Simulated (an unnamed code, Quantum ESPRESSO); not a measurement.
# Evanescent states of CsCaF3, cubic perovskite type, lattice constant set to 4.672 Å, part 4 of 4

How good a tunnel barrier is CsCaF3, cubic perovskite type, lattice constant set to 4.672 Å?

Quantum ESPRESSO 7.5; plane-wave DFT, PBE, GBRV ultrasoft pseudopotentials; cross-check by the unnamed code with PAW datasets.

So far. Step 2 (Self-consistent run): The run needed 10 iterations to bring the estimated error under 1e-09 Ry. Step 5 (Complex bands with pwcond.x, with ikind = 1): The message: “do_cond (1): different cut-offs on left lead and scattering region”. ikind = 1 needs a scattering region, which this input doesn't give; ikind = 0 solves the crystal alone.

The structure was built from a prototype and need not be the compound's stable phase.

### Step 6. Cross-check with the unnamed code

A second code with its own PAW datasets, on the same atoms.

Level of this step: plane-wave DFT, PBE, unnamed-code PAW (unnamed code).

input.yaml

```yaml
crystal:
  lattice:
    - [4.672, 0.0, 0.0]
    - [0.0, 4.672, 0.0]
    - [0.0, 0.0, 4.672]
  atoms:
    - { symbol: Cs, position: [0.0, 0.0, 0.0] }
    - { symbol: F, position: [0.5, 0.5, 0.0] }
    - { symbol: Ca, position: [0.5, 0.5, 0.5] }
    - { symbol: F, position: [0.5, 0.0, 0.5] }
    - { symbol: F, position: [0.0, 0.5, 0.5] }
kpoints:
  mp_grid: { grid: [6, 6, 6] }
hamiltonian:
  xc: pbe
scf:
  occupations: { method: fixed }
  convergence: { dr2_threshold: 1.0e-09 }
output:
  transmission:
    leads: [[0, 0]]
    kpoints: [[0, 0], [0.5, 0], [0.5, 0.5], [0.25, 0]]
    e_range: [-2.07, 6.9]
    de: 0.23
```

Launch:

```sh
$ dft run input.yaml --threads 2 --pin off --max-ram 4096MiB --backend cpu --events-out ev --progress --plain --runs-dir out
```

Numbers of over 12 decimals in the logs are rounded to 6 here.

Log:

```text
Engine: dft, aarch64-unknown-linux-gnu
Pseudopotentials: kind: paw
Pseudopotential: Cs, paw, valence charge 9, recommended cutoff 420 eV (normal), Cs.paw
Pseudopotential: F, paw, valence charge 7, recommended cutoff 420 eV (normal), F.paw
Pseudopotential: Ca, paw, valence charge 10, recommended cutoff 420 eV (normal), Ca.paw
Functional definition: PBE
  parameter kappa = 0.804
  parameter beta = 0.066725
  exchange = pbe_x(kappa = kappa, mu = beta*pi^2/3)
  correlation = pbe_c(beta = beta)
Crystal: 5 atoms, lattice volume = 101.978 Å³
Basis set: ecut = 420 eV, 1935 PW (Γ)
Bands: 25, of which v1, the nominal top of the filled ones, is band 20 counted from 1 (19 counted from 0)
Symmetry: 48 space group operations
Space group: Pm-3m (ITA 221), of the structure as read, at distance tolerance 4.7e-5 Å
k-points: 20 of 216
Non-local potential: Cs, projectors of the file, l = 0: 3, l = 1: 2, l = 2: 2, l = 3: 2
Non-local potential: F, projectors of the file, l = 0: 2, l = 1: 2, l = 2: 1
Non-local potential: Ca, projectors of the file, l = 0: 3, l = 1: 2, l = 2: 2
PAW form: soft (Blöchl's): semilocal exchange-correlation on the pseudo side does not see the compensation charge
PAW one-centre angular grid: Cs, 194 points (default); XC on 64 Gauss nodes
PAW one-centre angular grid: F, 110 points (default); XC on 64 Gauss nodes
PAW one-centre angular grid: Ca, 110 points (default); XC on 64 Gauss nodes
Initial density: superposition of atomic densities (neutral atoms: chi_scale 0, normalization atom), corrected by the library's trained network
Initial wavefunctions: pseudopotential atomic-orbital guess
Functional: x = pbe(κ = 0.804, μ = 0.219515), c = pbe(β = 0.066725)
SCF iter   1: F=—  HF=-9921.649339 eV  |F-HF|=—  |Δ(HF+E_count)|=         —  Δρ=3.80e-4  dr2=7.43e-5  ethr=1.77e-3  ⟨swp⟩=5.6  Hψ=2076  notcnv=0  defer=40
preconditioner: auto → Resta (q_TF=auto, 2.334 Å⁻¹)  ε∞=2.9  [insulator: Δε(μ)=6.572 eV  Ē_g=16.414 eV  n_scr=26 (ndim 8)  ℏωp=22.7 eV  f_vac=0.037  ε∞_Penn≈2.9]
SCF iter   2: F=—  HF=-9921.650161 eV  |F-HF|=—  |Δ(HF+E_count)|=   8.22e-4  Δρ=2.51e-4  dr2=2.09e-5  ethr=1.86e-7  ⟨swp⟩=3.2  Hψ=1457  notcnv=0  defer=57
SCF iter   3: F=—  HF=-9921.650238 eV  |F-HF|=—  |Δ(HF+E_count)|=   7.68e-5  Δρ=1.05e-4  dr2=4.39e-6  ethr=5.22e-8  ⟨swp⟩=2.0  Hψ=687  notcnv=0  defer=45
SCF iter   4: F=—  HF=-9921.650278 eV  |F-HF|=—  |Δ(HF+E_count)|=   4.03e-5  Δρ=2.86e-5  dr2=7.74e-7  ethr=1.10e-8  ⟨swp⟩=2.0  Hψ=735  notcnv=0  defer=40
SCF iter   5: F=—  HF=-9921.650283 eV  |F-HF|=—  |Δ(HF+E_count)|=   4.51e-6  Δρ=5.13e-6  dr2=3.44e-8  ethr=1.94e-9  ⟨swp⟩=2.0  Hψ=708  notcnv=0  defer=34
SCF iter   6: F=-9921.650283 eV  HF=-9921.650283 eV  |F-HF|=5.33e-10  |Δ(HF+E_count)|=   1.12e-8  Δρ=9.09e-7  dr2=6.89e-10  ethr=2.50e-12  ⟨swp⟩=9.7  Hψ=2721  notcnv=0
SCF 1 converged in 6 iterations: F = -9921.650283 eV  dr2 = 6.89e-10
  greatest PAW one-centre occupation: 0.995 electrons in one spin orbital (limit 2), on the Ca atom at site 2 (counted from 0), in its partial waves of l = 0
transmission: 7 of 28 steps passed
transmission: 14 of 28 steps passed
transmission: 21 of 28 steps passed
transmission: 28 of 28 steps passed
SCF converged after 6 iterations
Free energy (F): -9921.650283 eV
Harris-Foulkes:  -9921.650283 eV  (|F-HF|=5.33e-10)
Internal energy: -9921.650283 eV  (E = F + TS)
E sigma→0 (E₀):  -9921.650283 eV
Fermi energy:    1.900199 eV
--- Per-component energies (eV) ---
  E_band       = -286.988968
  E_kinetic    = 1040.081465
  E_local      = -2996.837427  (includes V_loc(G=0)·N_el)
  E_nonlocal   = 313.136212
  E_hartree    = 1123.492644
  E_xc         = -553.608739
  E_vxc        = -607.738935  (∫ρ·V_xc dr)
  E_paw        = -6525.965272  (= ΣΔE_a)
  E_vpaw       = -282.622112  (= ΣTr[D̂ρ^β])
  E_aug_tail   = 0.006127  (compensation charges beyond the density's cutoff)
  E_ewald      = -2321.955293
  E_smearing   = -0.000000  (= −TS)
  E_closure    = 0.000000  (closes the sum)
  Σ components = -9921.650283   (vs F -9921.650283, Δ=0.00e0)
--- Band table (eV; the first three rows and the last of 20) ---
  k-point 0: bands = [... 16 lower, 1.5799, 1.8166, 1.8166, 1.8166, 8.4669, 9.8729, 9.8729, 10.1238, ... 1 higher]
  k-point 1: bands = [... 16 lower, 1.5494, 1.6577, 1.7808, 1.7808, 8.8445, 10.0551, 10.1837, 10.1992, ... 1 higher]
  k-point 2: bands = [... 16 lower, 1.5200, 1.5200, 1.6980, 1.6980, 9.6567, 10.3731, 10.4850, 10.6876, ... 1 higher]
  k-point 19: bands = [... 16 lower, 1.3535, 1.9002, 1.9002, 1.9002, 10.5042, 10.5042, 10.5042, 11.3533, ... 1 higher]
--- Transmission ---
  basis      : 185 plane waves across, 7 finite elements along
  points     : 4, as listed
  energies   : 40 from -2.070000 to 6.900000 eV about the Fermi level, 0.230000 eV apart; the leads are filled to 3.283330 eV, and channels, transmission and decay are at 3.220000 eV
  crystal 0  : Cs1F3Ca1, at the sites [0, 0], period 4.6720 Å: whole cells are its period
    offset         : up to 0.0000 Å between an atom of the period and one for which it stands
    channels       : 0.000000e0 a spin
    conductance    : none, the energies end too early or step too widely for 300 K: set another output.transmission.e_range or a lower de, or, where they end at an eighth of basis.ecutwfc, a higher one
    slowest decay  : 0.4715 /Å at (0.0000, 0.0000)
```

Elapsed: 45 s, on 2 threads of Arm Neoverse V2, shared host; peak memory 0.53 GiB; 66 s of CPU time.

This step gave:

- free energy: -9921.6503 eV
- gap by band count: 6.567 eV
- symmetry operations: 48
- slowest decay at the grid energy nearest mid-gap: 0.4715 Å⁻¹
- peak of the smallest κ at the zone centre: 0.4749 Å⁻¹
- valence top, on the run's zero: 1.900 eV

K across = (0, 0) in the cell's reciprocal vectors; values within 0.0025 1/Å of each other count once, columns are sorted by size at each energy, a dash where no further value was kept. Im kz of the slowest decaying states against energy, zero at the highest filled level of the SCF mesh:

| energy (eV) | decay 1 (Å⁻¹) | decay 2 (Å⁻¹) | decay 3 (Å⁻¹) |
| --- | --- | --- | --- |
| -2.07 | 0.418 | 0.685 | 0.727 |
| -1.84 | 0.364 | 0.656 | 0.678 |
| -1.61 | 0.291 | 0.617 | 0.622 |
| -1.38 | 0.168 | 0.556 | 0.564 |
| -1.15 | 0.476 | 0.487 | 0.741 |
| -0.92 | 0.347 | 0.369 | 0.652 |
| -0.69 | 0.0783 | 0.196 | 0.346 |
| -0.46 | 0.176 | 0.280 | 0.291 |
| -0.23 | 0.297 | 0.333 | 0.372 |
| 0.00 | 0.145 | 0.315 | 0.433 |
| 0.46 | 0.318 | 0.507 | 0.594 |
| 0.69 | 0.359 | 0.531 | 0.634 |
| 0.92 | 0.389 | 0.548 | 0.664 |
| 1.15 | 0.413 | 0.562 | 0.688 |
| 1.38 | 0.431 | 0.572 | 0.707 |
| 1.61 | 0.445 | 0.579 | 0.722 |
| 1.84 | 0.456 | 0.584 | 0.734 |
| 2.07 | 0.464 | 0.588 | 0.743 |
| 2.30 | 0.470 | 0.590 | 0.750 |
| 2.53 | 0.474 | 0.591 | 0.755 |
| 2.76 | 0.475 | 0.590 | 0.758 |
| 2.99 | 0.474 | 0.589 | 0.759 |
| 3.22 | 0.472 | 0.587 | 0.759 |
| 3.45 | 0.467 | 0.584 | 0.757 |
| 3.68 | 0.460 | 0.581 | 0.753 |
| 3.91 | 0.452 | 0.577 | 0.748 |
| 4.14 | 0.441 | 0.571 | 0.742 |
| 4.37 | 0.428 | 0.565 | 0.734 |
| 4.83 | 0.396 | 0.550 | 0.707 |
| 5.06 | 0.376 | 0.541 | 0.691 |
| 5.29 | 0.353 | 0.530 | 0.673 |
| 5.52 | 0.326 | 0.517 | 0.653 |
| 5.75 | 0.293 | 0.502 | 0.631 |
| 5.98 | 0.253 | 0.485 | 0.606 |
| 6.21 | 0.202 | 0.465 | 0.579 |
| 6.44 | 0.123 | 0.441 | 0.549 |
| 6.67 | 0.414 | 0.515 | 0.559 |
| 6.90 | 0.381 | 0.476 | 0.527 |

K across = (0, 0) in the cell's reciprocal vectors. Re kz of states that move upwards against energy, zero at the highest filled level of the SCF mesh:

| energy (eV) | channel 1 (Å⁻¹) | channel 2 (Å⁻¹) | channel 3 (Å⁻¹) |
| --- | --- | --- | --- |
| -2.07 | - | - | - |
| -1.61 | - | - | - |
| -1.15 | -0.465 | - | - |
| -0.69 | - | - | - |
| -0.46 | -0.407 | - | - |
| 0.00 | - | - | - |
| 0.46 | - | - | - |
| 0.92 | - | - | - |
| 1.38 | - | - | - |
| 1.84 | - | - | - |
| 2.30 | - | - | - |
| 2.53 | - | - | - |
| 2.99 | - | - | - |
| 3.45 | - | - | - |
| 3.91 | - | - | - |
| 4.37 | - | - | - |
| 4.83 | - | - | - |
| 5.29 | - | - | - |
| 5.52 | - | - | - |
| 5.98 | - | - | - |
| 6.44 | - | - | - |
| 6.90 | 0.210 | - | - |

K across = (1/2, 0) in the cell's reciprocal vectors; values within 0.0025 1/Å of each other count once, columns are sorted by size at each energy, a dash where no further value was kept. Im kz of the slowest decaying states against energy, zero at the highest filled level of the SCF mesh:

| energy (eV) | decay 1 (Å⁻¹) | decay 2 (Å⁻¹) | decay 3 (Å⁻¹) |
| --- | --- | --- | --- |
| -2.07 | 0.395 | 0.575 | 0.631 |
| -1.84 | 0.329 | 0.562 | 0.565 |
| -1.38 | 0.355 | 0.523 | 0.592 |
| -1.15 | 0.120 | 0.128 | 0.366 |
| -0.92 | 0.363 | 0.429 | 0.449 |
| -0.46 | 0.0590 | 0.226 | 1.11 |
| -0.23 | 0.125 | 0.165 | 0.321 |
| 0.00 | 0.112 | 0.282 | 0.350 |
| 0.46 | 0.388 | 0.566 | 0.620 |
| 0.69 | 0.419 | 0.615 | 0.668 |
| 0.92 | 0.445 | 0.652 | 0.706 |
| 1.38 | 0.483 | 0.704 | 0.765 |
| 1.61 | 0.498 | 0.722 | 0.788 |
| 1.84 | 0.51 | 0.736 | 0.808 |
| 2.30 | 0.529 | 0.754 | 0.785 |
| 2.53 | 0.536 | 0.759 | 0.833 |
| 2.99 | 0.547 | 0.725 | 0.763 |
| 3.22 | 0.551 | 0.709 | 0.762 |
| 3.45 | 0.553 | 0.694 | 0.759 |
| 3.91 | 0.556 | 0.663 | 0.748 |
| 4.14 | 0.556 | 0.648 | 0.741 |
| 4.37 | 0.555 | 0.632 | 0.731 |
| 4.83 | 0.550 | 0.599 | 0.708 |
| 5.06 | 0.547 | 0.582 | 0.694 |
| 5.29 | 0.542 | 0.563 | 0.678 |
| 5.75 | 0.524 | 0.531 | 0.642 |
| 5.98 | 0.503 | 0.523 | 0.621 |
| 6.21 | 0.480 | 0.515 | 0.597 |
| 6.67 | 0.430 | 0.495 | 0.543 |
| 6.90 | 0.402 | 0.484 | 0.511 |

K across = (1/2, 1/2) in the cell's reciprocal vectors; values within 0.0025 1/Å of each other count once, columns are sorted by size at each energy, a dash where no further value was kept. The Im kz of the slowest decaying states by energy, zero at the highest filled level of the SCF mesh:

| energy (eV) | decay 1 (Å⁻¹) | decay 2 (Å⁻¹) | decay 3 (Å⁻¹) |
| --- | --- | --- | --- |
| -2.07 | 0.374 | 0.378 | 0.655 |
| -1.61 | 0.308 | 0.609 | 0.825 |
| -1.15 | 0.0854 | 0.119 | 0.528 |
| -0.69 | 0.337 | 0.668 | 1.02 |
| -0.46 | 0.167 | 0.176 | 0.408 |
| 0.00 | 0.0220 | 0.107 | 0.335 |
| 0.46 | 0.413 | 0.452 | 0.538 |
| 0.92 | 0.462 | 0.563 | 0.631 |
| 1.38 | 0.497 | 0.626 | 0.712 |
| 1.84 | 0.521 | 0.665 | 0.787 |
| 2.30 | 0.539 | 0.690 | 0.862 |
| 2.53 | 0.546 | 0.698 | 0.900 |
| 2.99 | 0.555 | 0.708 | 0.976 |
| 3.45 | 0.561 | 0.709 | 1.03 |
| 3.91 | 0.562 | 0.705 | 0.958 |
| 4.37 | 0.560 | 0.694 | 0.884 |
| 4.83 | 0.554 | 0.677 | 0.819 |
| 5.29 | 0.544 | 0.655 | 0.759 |
| 5.52 | 0.538 | 0.642 | 0.731 |
| 5.98 | 0.521 | 0.611 | 0.674 |
| 6.44 | 0.499 | 0.574 | 0.617 |
| 6.90 | 0.468 | 0.529 | 0.557 |

K across = (1/4, 0) in the cell's reciprocal vectors; values within 0.0025 1/Å of each other count once, columns are sorted by size at each energy, a dash where no further value was kept. Table of Im kz of the slowest decaying states by energy, zero at the highest filled level of the SCF mesh:

| energy (eV) | decay 1 (Å⁻¹) | decay 2 (Å⁻¹) | decay 3 (Å⁻¹) |
| --- | --- | --- | --- |
| -2.07 | 0.409 | 0.686 | 0.718 |
| -1.84 | 0.351 | 0.658 | 0.747 |
| -1.61 | 0.271 | 0.585 | 0.625 |
| -1.38 | 0.106 | 0.493 | 0.578 |
| -1.15 | 0.368 | 0.511 | 0.562 |
| -0.92 | 0.304 | 0.402 | 0.469 |
| -0.69 | 0.143 | 0.223 | 0.366 |
| -0.46 | 0.107 | 0.167 | 0.231 |
| -0.23 | 0.164 | 0.200 | 0.328 |
| 0.00 | 0.263 | 0.347 | 0.389 |
| 0.46 | 0.373 | 0.581 | 0.604 |
| 0.69 | 0.406 | 0.638 | 0.645 |
| 0.92 | 0.431 | 0.678 | 0.681 |
| 1.15 | 0.452 | 0.703 | 0.714 |
| 1.38 | 0.470 | 0.724 | 0.741 |
| 1.61 | 0.484 | 0.741 | 0.756 |
| 1.84 | 0.496 | 0.728 | 0.754 |
| 2.07 | 0.505 | 0.710 | 0.765 |
| 2.30 | 0.513 | 0.696 | 0.773 |
| 2.53 | 0.519 | 0.684 | 0.779 |
| 2.76 | 0.524 | 0.672 | 0.783 |
| 2.99 | 0.527 | 0.661 | 0.786 |
| 3.22 | 0.529 | 0.650 | 0.787 |
| 3.45 | 0.529 | 0.639 | 0.786 |
| 3.68 | 0.528 | 0.628 | 0.784 |
| 3.91 | 0.525 | 0.617 | 0.780 |
| 4.14 | 0.520 | 0.606 | 0.776 |
| 4.37 | 0.513 | 0.595 | 0.770 |
| 4.83 | 0.492 | 0.574 | 0.754 |
| 5.06 | 0.478 | 0.563 | 0.744 |
| 5.29 | 0.462 | 0.553 | 0.733 |
| 5.52 | 0.443 | 0.541 | 0.721 |
| 5.75 | 0.422 | 0.529 | 0.707 |
| 5.98 | 0.397 | 0.516 | 0.692 |
| 6.21 | 0.369 | 0.501 | 0.675 |
| 6.44 | 0.335 | 0.484 | 0.657 |
| 6.67 | 0.295 | 0.465 | 0.636 |
| 6.90 | 0.245 | 0.442 | 0.614 |

### Step 7. The arithmetic

T falls as exp(−2κd). With κ = 0.470 1/Å, 10 Å of barrier pass exp(−2 × 0.470 × 10) = 8.3e-5 of that channel, interfaces aside.

### Step 8. What came out

| Item | Value |
| --- | --- |
| gap on the SCF mesh | 6.56 eV |
| smallest κ at mid-gap among the four k points, at the zone centre | 0.470 Å⁻¹ |
| peak of the smallest κ in the stop band at the zone centre | 0.475 Å⁻¹ |
| energy of the peak at the zone centre, over the highest filled level | 2.76 eV |
| peak at the zone centre by the unnamed code | 0.475 Å⁻¹ |

**Reading.** With a gap of 6.56 eV on the mesh, the smallest κ at mid-gap among the four k points, at the zone centre is 0.470 Å⁻¹ (PBE, GBRV ultrasoft). For a barrier with the Fermi level at mid-gap the slowest state found, at the zone centre, loses a factor of ten in probability every 2.5 Å or so. Stop bands away from the zone centre are mostly wider than the gap, so their peaks can lie above the conduction bottom. At the zone centre pwcond's peak is 0.475 and the unnamed code's 0.475 1/Å, 0 % apart. A semilocal gap is too small, often by a third to a half and by more in narrow-gap crystals, so real barriers decay faster. Spin-orbit coupling is left out; depending on the atoms that carry the levels of interest, it can split and shift them by tens to hundreds of meV.

[Logs are printed without paths, hosts, clocks, repeated set-up lines and the standing remarks that a program may print on its own settings, such as how far it seeks lower states.]

[Hosts, paths, dates, database ids (printed as entryN), source tags and the programs' standing remarks are cut or masked in the printed files.]

[Maps of the electrostatic potential energy from the unnamed code leave out the sawtooth potential of an applied field or a dipole correction, so their vacuum need not be flat; planar profiles and work functions include it.]
